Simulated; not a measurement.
# Alpha-In2Te3 ferroelectric layer bilayer (AB) in a perpendicular field, part 2 of 3

What dipole does a perpendicular field induce in the alpha-In2Te3 ferroelectric layer bilayer (AB)? A positive field points along +c.

Plane-wave DFT, PBEsol-D3(BJ), built-in PAW (the session's first sound run).

So far. Step 2 (Relaxing the slab): The lattice constant a goes from 4.400 to 4.247 Å.

## (3) Single point, field 0, start network

A sawtooth potential applies the field, turning back in the middle of the vacuum. With the dipole correction the typed value is the field outside the slab. The induced dipole is small, so the SCF threshold is tight.

The cell differs from the one that the last finished run ended in (c 67.005 → 35.555 Å).

Input file input.yaml:

```yaml
crystal:
  lattice:
    - [4.2472348427, 0.0, 0.0]
    - [-2.1236174214, 3.6782132696, 0.0]
    - [0.0, 0.0, 35.5548849013]
  atoms:
    - { symbol: Te, position: [0.0, 0.0, 0.2531297746] }
    - { symbol: In, position: [0.3333333333, 0.6666666667, 0.2919931373] }
    - { symbol: Te, position: [0.3333333333, 0.6666666667, 0.3680536597] }
    - { symbol: In, position: [0.6666666667, 0.3333333333, 0.4171064726] }
    - { symbol: Te, position: [0.0, 0.0, 0.4591687742] }
    - { symbol: Te, position: [0.6666666667, 0.3333333333, 0.540539362] }
    - { symbol: In, position: [0.0, 0.0, 0.5792654457] }
    - { symbol: Te, position: [0.0, 0.0, 0.6554964186] }
    - { symbol: In, position: [0.3333333333, 0.6666666667, 0.7048821793] }
    - { symbol: Te, position: [0.6666666667, 0.3333333333, 0.7468702254] }
kpoints:
  mp_grid: { grid: [12, 12, 1] }
  band_path:
    path: [[0, 0, 0], [0.5, 0, 0], [0.33333333, 0.33333333, 0], [0, 0, 0]]
    npoints: 16
hamiltonian:
  xc: pbesol
  dispersion: d3bj
scf:
  occupations: { method: fermi_dirac, width: 0.02585 }
  convergence: { dr2_threshold: 1.0e-10 }
efield:
  axis: 3
  dipole_correction: true
  ramp_position: 0.97
  ramp_width: 0.06
  amplitude: 0
output:
  dos: { projected: true, e_range: [-6, 5] }
  bader: true
  write_potential: true
  write_density: true
  volumetric_format: npy
  elf: true
```

Started as:

```console
> dft run input.yaml --threads 4 --pin off --max-ram 12288MiB --backend cpu --events-out ev --progress --plain --runs-dir out
```

Numbers of over 12 decimals in the logs are rounded to 6 here.

The log of the run:

```text
[...]
Crystal: 10 atoms, lattice volume = 555.447 Å³
Basis set: ecut = 420 eV, 10829 PW (Γ)
Bands: 89, of which v1, the nominal top of the filled ones, is band 74 counted from 1 (73 counted from 0)
Symmetry: 6 space group operations
[...]
k-points: 19 of 144 (time reversal used)
[...]
SCF iter   1: F=—  HF=-63516.124334 eV  |F-HF|=—  |Δ(HF+E_count)|=         —  Δρ=2.37e-3  dr2=2.61e-1  ethr=1.77e-3  p=-0.073 e·Å  D=-2.37e-2 V/Å  ΔV_dip=0.84 eV  dr2_dipole=2.31e-1  V_vac-E_F(+/−)=5.29/4.44 eV  ⟨swp⟩=7.8  Hψ=7497  notcnv=0  defer=28
efield: sawtooth ramp at fractional position 0.9700 (set: `efield.ramp_position`, or a place that a band, a saddle search or an elastic batch's reference lends), width 0.0600; the density the first Hamiltonian is built on has a dipole p = -0.073 e·Å; the dipole correction subtracts the counter field D = -2.37e-2 V/Å, which shifts the + side's vacuum level by +0.84 eV against the − side's; the planar-averaged density in the ramp window peaks in size at 7.6e-6 e/Å³
[...]
SCF iter   2: F=—  HF=-63517.749173 eV  |F-HF|=—  |Δ(HF+E_count)|=    1.62e0  Δρ=1.82e-2  dr2=1.92e2  ethr=1.77e-4  p=-0.337 e·Å  D=-1.10e-1 V/Å  ΔV_dip=3.91 eV  dr2_dipole=1.77e2  V_vac-E_F(+/−)=6.49/2.58 eV  ⟨swp⟩=3.8  Hψ=2707  notcnv=0  defer=159
[...]
SCF iter  17: F=-63516.089021 eV  HF=-63516.089021 eV  |F-HF|=7.28e-11  |Δ(HF+E_count)|=  5.82e-11  Δρ=3.85e-8  dr2=5.36e-11  ethr=1.00e-12  p=-0.127 e·Å  D=-4.15e-2 V/Å  ΔV_dip=1.47 eV  dr2_dipole=4.97e-12  V_vac-E_F(+/−)=5.40/3.93 eV  ⟨swp⟩=12.3  Hψ=7004  notcnv=0
SCF 1 converged in 17 iterations: F = -63516.089021 eV  dr2 = 5.36e-11
[...]
NSCF: frozen V_eff on 49 k-points
efield: sawtooth ramp at fractional position 0.9700 (kept from the solve that this one continues, or follows in the run), width 0.0600; the density the first Hamiltonian is built on has a dipole p = -0.127 e·Å; the dipole correction subtracts the counter field D = -4.15e-2 V/Å, which shifts the + side's vacuum level by +1.47 eV against the − side's; the planar-averaged density in the ramp window peaks in size at 1.4e-6 e/Å³
[...]
SCF converged after 17 iterations
Free energy (F): -63516.089021 eV
[...]
Internal energy: -63516.085123 eV  (E = F + TS)
E sigma→0 (E₀):  -63516.087072 eV
Entropy (-TS):   -0.003898 eV (-0.390 meV/atom)
Fermi energy:    2.923838 eV
Dipole field:    D = -0.041455 V/Å  (p = -0.127251 e·Å, saw-weighted, corrected)
Work function:   Φ+ = 5.4023 eV   Φ− = 3.9284 eV
Levels:          The Fermi level and band energies are counted from a zero that moves with the ramp; work functions are not
[...]
--- Band table (eV; the first three rows and the last of 19) ---
  k-point 0: bands = [... 70 lower, 2.4974, 2.4974, 2.7895, 2.7895, 3.0778, 3.6905, 4.4612, 4.8120, ... 11 higher]
  k-point 1: bands = [... 70 lower, 2.2386, 2.3277, 2.5096, 2.8740, 3.4916, 4.1129, 4.6682, 4.9888, ... 11 higher]
  k-point 2: bands = [... 70 lower, 1.9726, 2.1503, 2.3240, 2.8988, 3.8230, 4.4430, 4.4881, 5.0751, ... 11 higher]
  k-point 18: bands = [... 70 lower, 0.7293, 0.9739, 1.7109, 2.2701, 3.7993, 3.8675, 4.3330, 4.6960, ... 11 higher]
--- Bader charges: 10 sites ---
  site symbol  charge [e]  shift [e]
     0     Te     -0.4718     0.0007
     1     In      0.6638     0.0012
     2     Te     -0.5196     0.0005
     3     In      0.7593     0.0003
     4     Te     -0.4556     0.0003
     5     Te     -0.4364     0.0007
     6     In      0.6492     0.0012
     7     Te     -0.5170     0.0005
     8     In      0.7703     0.0003
     9     Te     -0.4422     0.0003
  estimated error of the sums over rays = 5.0e-4 e
```

The job ended after 67 s (4 threads of Intel Xeon Platinum 8488C (Sapphire Rapids), shared host; peak memory 2.5 GiB; 4.4 min of CPU time).

This step gave:

```
energy at zero smearing        : -63516.0871 eV
work function, upper face      : 5.402 eV
work function, lower face      : 3.928 eV
dipole along the normal        : -0.1273 e·Å
step between the vacuum levels : 1.474 eV
```

Running mean over a fixed 2.5 Å (it still follows the layers) of the planar mean; the ramp of the sawtooth is left out. The electron's electrostatic potential energy less the Fermi level by z:

z (Å), electron's electrostatic potential energy less the Fermi level (eV) and a bar from the least value:
```
        4       3.93 ##########################
        5       3.93 #########################
        6       3.88 #########################
        7       3.09 #######################
        8       1.14 #################
        9      -2.69 #####
       10      -4.44 
       11      -2.88 #####
       12      -0.04 #############
       13      -0.65 ############
       14      -3.11 ####
       15      -4.35 
       16      -2.62 ######
       17       0.69 ################
       18       0.76 ################
       19      -1.29 ##########
       20      -3.86 ##
       21      -2.86 #####
       22      -0.08 #############
       23       0.43 ###############
       24      -2.04 #######
       25      -3.96 #
       26      -2.58 ######
       27       0.90 ################
       28       3.41 ########################
       29       5.16 #############################
       30       5.39 ##############################
       31       5.40 ##############################
       32       5.40 ##############################
```

The density of states has structure finer than the step of the table below, so its rows give means over 0.2 eV, whole bins alone (the curve runs from -6 to 1.99 eV). Peaks (eV: height): -5.70: 21.0, -3.13: 13.9, -2.22: 14.6, -1.23: 15.5, -1.12: 14.0, -0.65: 27.3, 0.86: 12.4.

Table of density of states by energy, zero at the Fermi level; means over each step:

```
energy (eV)  density of states (states/eV a cell)
       -5.8                                  5.34
       -5.6                                  4.91
       -5.4                                  1.96
       -5.2                                  1.55
       -5.0                                  1.32
       -4.8                                  1.31
       -4.6                                  1.80
       -4.4                                  5.69
       -4.2                                  3.55
       -4.0                                  5.28
       -3.8                                  6.32
       -3.6                                  6.06
       -3.4                                  5.99
       -3.2                                  6.85
       -3.0                                  7.51
       -2.8                                  8.53
       -2.6                                  8.53
       -2.4                                  7.96
       -2.2                                  9.83
       -2.0                                  7.09
       -1.8                                  6.54
       -1.6                                  6.11
       -1.4                                  5.14
       -1.2                                  9.52
       -1.0                                  7.39
       -0.8                                  4.92
       -0.6                                  8.43
       -0.4                                  3.47
       -0.2                                  2.43
        0.0                                 0.987
        0.2                                  1.17
        0.4                                  1.61
        0.6                                  2.92
        0.8                                  6.29
        1.0                                  5.26
        1.2                                  3.92
        1.4                                  6.59
        1.6                                  5.40
        1.8                                  4.31
```

Projected DOS per atom over height of the atomic layer and energy from the Fermi level. Layers: Te In Te In Te Te In Te In Te from below.

Ten even steps from '_' (0.01 states/eV) to '@' (2.47 states/eV), each cell a mean:
```
..::__..__::::......
..........----::----
::--..........__....
--==::::::__________
__..__....__________
______________..__..
______________++__++
____==__==..__++__**
____++__##::..==..@@
____::__==--..::..==
::__--..==--..--..--
==..==..==**..==::--
**..==::--++..::..::
@@::--::----..::....
==..::....--::--..::
--..::....==::==::::
==::--..::::......__
::..==::--..________
____________________
________________..__
______________..::..
______..__::==----..
```
Columns: height of the atomic layer (Å) from 9 to 26.6 (not evenly spaced); rows upwards: energy from the Fermi level (eV) from -5.96 to 1.96.

Electronic bands along the path, in eV, zero at the Fermi level:

```
  point  band 71  band 72  band 73  band 74  band 75  band 76  band 77  band 78
      Γ    -0.43    -0.43    -0.13    -0.13     0.15     0.77     1.54     1.89
halfway    -1.16    -0.94    -0.67    -0.09     0.64     1.17     1.38     1.81
      M    -1.75    -1.06    -0.88    -0.29    -0.01     0.40     0.72     1.12
halfway    -1.93    -1.47    -1.16    -0.64     0.66     0.87     1.30     1.66
      K    -2.19    -1.95    -1.21    -0.65     0.88     0.94     1.41     1.77
halfway    -1.39    -1.05    -0.74    -0.66     0.94     1.53     1.68     2.21
      Γ    -0.43    -0.43    -0.13    -0.13     0.15     0.77     1.54     1.89
```

ELF in the ca plane at fractional y = 0.000, with atoms of Te and In within 0.2 Å of it. It is the smooth field of the valence electrons, not physical close to the nuclei.

Values, 6 rows by 16 columns, each cell a mean:
```
0.00 0.00 0.00 0.00 0.11 0.61 0.67 0.20 0.50 0.20 0.04 0.08 0.06 0.45 0.26 0.45
0.00 0.00 0.00 0.00 0.03 0.32 0.64 0.58 0.51 0.19 0.24 0.50 0.27 0.36 0.58 0.56
0.00 0.00 0.00 0.00 0.00 0.02 0.12 0.25 0.25 0.24 0.45 0.70 0.46 0.21 0.26 0.13
0.00 0.00 0.00 0.00 0.00 0.06 0.25 0.37 0.30 0.23 0.42 0.69 0.44 0.24 0.37 0.24
0.00 0.00 0.00 0.00 0.06 0.43 0.70 0.53 0.56 0.19 0.17 0.36 0.19 0.41 0.54 0.59
0.00 0.00 0.00 0.01 0.13 0.64 0.64 0.10 0.46 0.20 0.03 0.04 0.05 0.44 0.19 0.38
```
Columns run along c (16.0 Å, from fractional 0.05 to 0.50 of the cell), rows up along a (4.2 Å). Atoms in or near the plane, at fractional coordinates: Te at (0.25, 0.00), Te at (0.46, 0.00).

Electrostatic potential energy in the ca plane at fractional y = 0.000, with atoms of Te and In within 0.2 Å of it. With pseudopotentials it is smooth inside the atoms' cores, unlike the true potential.

Ten even steps from '0' (-16 eV) to '9' (8 eV), each cell a mean:
```
99999999999999998518992279999999999986079941
99999999999999999721420589999999999987304305
99999999999999999874235788899999999888742358
99999999999999999988777777889988888877888889
99999999999999999999887767788877777767789999
99999999999999999999887666788876677666789999
99999999999999999998887777889887777777888899
99999999999999999987667788899988888888776678
99999999999999999841003688999999999988510027
99999999999999998615970479999999999986149823
99999999999999998429994279999999999985099961
```
Columns run along c (16.0 Å, from fractional 0.05 to 0.50 of the cell; values clipped at the 3rd and 97th percentile), rows up along a (4.2 Å). Atoms in or near the plane, at fractional coordinates: Te at (0.25, 0.00), Te at (0.46, 0.00).

Valence density in the ca plane at fractional y = 0.000, with atoms of Te and In within 0.2 Å of it. It is the smooth field of the valence electrons, not physical close to the nuclei.

Ten steps, logarithmic in the rise over the least value, from '0' (0 e/Å³) to '9' (15 e/Å³), each cell a mean:
```
00000000000000001248985310000000000012479863
00000000000000000235653210000000000012346542
00000000000000000122332210000001110111223321
00000000000000000001111111000111111111111110
00000000000000000000011111101112221111111000
00000000000000000000011111101112222111110000
00000000000000000000111111000112221111111100
00000000000000000012222111000011111111122211
00000000000000000123433210000000000011234432
00000000000000001246874210000000000012368753
00000000000000001258996310000000000012489973
```
Columns run along c (16.0 Å, from fractional 0.05 to 0.50 of the cell), rows up along a (4.2 Å). Atoms in or near the plane, at fractional coordinates: Te at (0.25, 0.00), Te at (0.46, 0.00).

The work function of the upper face is 5.40 eV.

## (4) Atoms held, field 0.1 V/Å

Changes to input.yaml since step 3:

```diff
@@ -32,6 +32,4 @@
   ramp_width: 0.06
-  amplitude: 0
+  amplitude: 0.1
 output:
-  dos: { projected: true, e_range: [-6, 5] }
-  bader: true
   write_potential: true
@@ -39,2 +37 @@
   volumetric_format: npy
-  elf: true
```

The log of the run:

```text
[...]
Crystal: 10 atoms, lattice volume = 555.447 Å³
Basis set: ecut = 420 eV, 10829 PW (Γ)
Bands: 89, of which v1, the nominal top of the filled ones, is band 74 counted from 1 (73 counted from 0)
Symmetry: 6 space group operations
[...]
k-points: 19 of 144 (time reversal used)
[...]
k-point 0: bands = [... 70 lower, 2.5080, 2.5080, 2.8032, 2.8032, 3.0605, 3.6861, 4.4789, 4.8171, ... 11 higher]
  k-point 1: bands = [... 70 lower, 2.2447, 2.3324, 2.5224, 2.8868, 3.4716, 4.1120, 4.6771, 4.9997, ... 11 higher]
  k-point 2: bands = [... 70 lower, 1.9903, 2.1562, 2.3231, 2.9112, 3.8044, 4.4534, 4.4807, 5.0771, ... 11 higher]
  k-point 18: bands = [... 70 lower, 0.7371, 0.9844, 1.7120, 2.2896, 3.7900, 3.8533, 4.3418, 4.7061, ... 11 higher]
[key lines of the parts left out:]
SCF converged after 21 iterations
Free energy (F): -63516.084811 eV
Fermi energy:    2.930259 eV
Dipole field:    D = 0.014038 V/Å  (p = 0.043091 e·Å, saw-weighted, corrected)
```

Run time: 59 s. Hardware: 4 threads; peak memory 2.2 GiB.

The dipole is 0.0431 e·Å, 0.170 e·Å from its value without field.

## (5) Single point, field -0.1 V/Å

Changes to input.yaml since step 4:

```diff
@@ -32,3 +32,3 @@
   ramp_width: 0.06
-  amplitude: 0.1
+  amplitude: -0.1
 output:
```

The log of the run:

```text
[...]
Crystal: 10 atoms, lattice volume = 555.447 Å³
Basis set: ecut = 420 eV, 10829 PW (Γ)
Bands: 89, of which v1, the nominal top of the filled ones, is band 74 counted from 1 (73 counted from 0)
Symmetry: 6 space group operations
[...]
k-points: 19 of 144 (time reversal used)
[...]
k-point 0: bands = [... 70 lower, 2.4845, 2.4845, 2.7735, 2.7735, 3.0943, 3.6952, 4.4412, 4.8060, ... 11 higher]
  k-point 1: bands = [... 70 lower, 2.2301, 2.3231, 2.4945, 2.8588, 3.5112, 4.1134, 4.6580, 4.9764, ... 11 higher]
  k-point 2: bands = [... 70 lower, 1.9524, 2.1435, 2.3249, 2.8839, 3.8415, 4.4293, 4.4971, 5.0695, ... 11 higher]
  k-point 18: bands = [... 70 lower, 0.7201, 0.9614, 1.7095, 2.2483, 3.8088, 3.8813, 4.3230, 4.6842, ... 11 higher]
[key lines of the parts left out:]
SCF converged after 17 iterations
Free energy (F): -63516.110249 eV
Fermi energy:    2.915776 eV
Dipole field:    D = -0.096835 V/Å  (p = -0.297243 e·Å, saw-weighted, corrected)
```

It took 55 s on 4 threads; peak memory 2.2 GiB; 3.6 min of CPU time.

The dipole is -0.297 e·Å, -0.170 e·Å from its value without field.

## (6) Single point, field 0.2 V/Å

Changes to input.yaml since step 5:

```diff
@@ -32,3 +32,3 @@
   ramp_width: 0.06
-  amplitude: -0.1
+  amplitude: 0.2
 output:
```

The log of the run:

```text
[...]
Crystal: 10 atoms, lattice volume = 555.447 Å³
Basis set: ecut = 420 eV, 10829 PW (Γ)
Bands: 89, of which v1, the nominal top of the filled ones, is band 74 counted from 1 (73 counted from 0)
Symmetry: 6 space group operations
[...]
k-points: 19 of 144 (time reversal used)
[...]
k-point 0: bands = [... 70 lower, 2.5163, 2.5163, 2.8146, 2.8146, 3.0424, 3.6818, 4.4946, 4.8212, ... 11 higher]
  k-point 1: bands = [... 70 lower, 2.2487, 2.3367, 2.5331, 2.8974, 3.4510, 4.1106, 4.6848, 5.0092, ... 11 higher]
  k-point 2: bands = [... 70 lower, 2.0057, 2.1613, 2.3219, 2.9214, 3.7858, 4.4572, 4.4779, 5.0750, ... 11 higher]
  k-point 18: bands = [... 70 lower, 0.7436, 0.9932, 1.7126, 2.3069, 3.7806, 3.8388, 4.3493, 4.7144, ... 11 higher]
[key lines of the parts left out:]
SCF converged after 22 iterations
Free energy (F): -63516.097649 eV
Fermi energy:    2.934998 eV
Dipole field:    D = 0.069631 V/Å  (p = 0.213738 e·Å, saw-weighted, corrected)
```

The job ended after 62 s (4 threads; peak memory 2.2 GiB).

The dipole is 0.214 e·Å, 0.341 e·Å from its value without field.

## (7) Atoms held, field -0.2 V/Å

Changes to input.yaml since step 6:

```diff
@@ -32,3 +32,3 @@
   ramp_width: 0.06
-  amplitude: 0.2
+  amplitude: -0.2
 output:
```

The log of the run:

```text
[...]
Crystal: 10 atoms, lattice volume = 555.447 Å³
Basis set: ecut = 420 eV, 10829 PW (Γ)
Bands: 89, of which v1, the nominal top of the filled ones, is band 74 counted from 1 (73 counted from 0)
Symmetry: 6 space group operations
[...]
k-points: 19 of 144 (time reversal used)
[...]
k-point 0: bands = [... 70 lower, 2.4690, 2.4690, 2.7548, 2.7548, 3.1099, 3.7006, 4.4188, 4.7993, ... 11 higher]
  k-point 1: bands = [... 70 lower, 2.2185, 2.3190, 2.4769, 2.8410, 3.5304, 4.1137, 4.6464, 4.9626, ... 11 higher]
  k-point 2: bands = [... 70 lower, 1.9296, 2.1360, 2.3261, 2.8665, 3.8603, 4.4131, 4.5071, 5.0604, ... 11 higher]
  k-point 18: bands = [... 70 lower, 0.7097, 0.9470, 1.7079, 2.2240, 3.8185, 3.8945, 4.3120, 4.6705, ... 11 higher]
[key lines of the parts left out:]
SCF converged after 17 iterations
Free energy (F): -63516.148458 eV
Fermi energy:    2.906141 eV
Dipole field:    D = -0.152102 V/Å  (p = -0.466891 e·Å, saw-weighted, corrected)
```

Run time: 56 s. Hardware: 4 threads; peak memory 2.2 GiB; 3.6 min of CPU time.

The dipole is -0.467 e·Å, -0.340 e·Å from its value without field, and the gap 0.042 eV.

## (8) Atoms held, field 0.35 V/Å

Changes to input.yaml since step 7:

```diff
@@ -30,6 +30,8 @@
   dipole_correction: true
-  ramp_position: 0.97
-  ramp_width: 0.06
-  amplitude: -0.2
+  ramp_position: 0.9577
+  ramp_width: 0.0847
+  amplitude: 0.35
 output:
+  dos: { projected: true, e_range: [-6, 5] }
+  bader: true
   write_potential: true
@@ -37 +39,2 @@
   volumetric_format: npy
+  elf: true
```

The log of the run:

```text
[...]
Crystal: 10 atoms, lattice volume = 555.447 Å³
Basis set: ecut = 420 eV, 10829 PW (Γ)
Bands: 89, of which v1, the nominal top of the filled ones, is band 74 counted from 1 (73 counted from 0)
Symmetry: 6 space group operations
[...]
k-points: 19 of 144 (time reversal used)
[...]
--- Bader charges: 10 sites ---
  site symbol  charge [e]  shift [e]
     0     Te     -0.4995     0.0007
     1     In      0.6625     0.0012
     2     Te     -0.5161     0.0005
     3     In      0.7536     0.0003
     4     Te     -0.4526     0.0003
     5     Te     -0.4379     0.0007
     6     In      0.6478     0.0012
     7     Te     -0.5127     0.0005
     8     In      0.7649     0.0003
     9     Te     -0.4101     0.0003
  estimated error of the sums over rays = 4.5e-4 e
[key lines of the parts left out:]
SCF converged after 22 iterations
Free energy (F): -63516.148947 eV
Fermi energy:    2.938562 eV
Dipole field:    D = 0.153231 V/Å  (p = 0.470357 e·Å, saw-weighted, corrected)
```

Run time: 81 s. Hardware: 4 threads; peak memory 2.5 GiB; 5.3 min of CPU time.

The dipole is 0.470 e·Å, 0.598 e·Å from its value without field.

(Part 2 of 3 ends here.)

[Logs are printed without paths, hosts, clocks, repeated set-up lines and the standing remarks that a program may print on its own settings, such as how far it seeks lower states.]

[Hosts, paths, dates, database ids (printed as entryN), source tags and the programs' standing remarks are cut or masked in the printed files.]

[Maps of the electrostatic potential energy from the program leave out the sawtooth potential of an applied field or a dipole correction, so their vacuum need not be flat; planar profiles and work functions include it.]

[The density of states shown here was stored with 400 of the rows of the run's finer table, so its peaks can read low, often by over a quarter, or be missed, and its means over a window can be off by a tenth or more.]
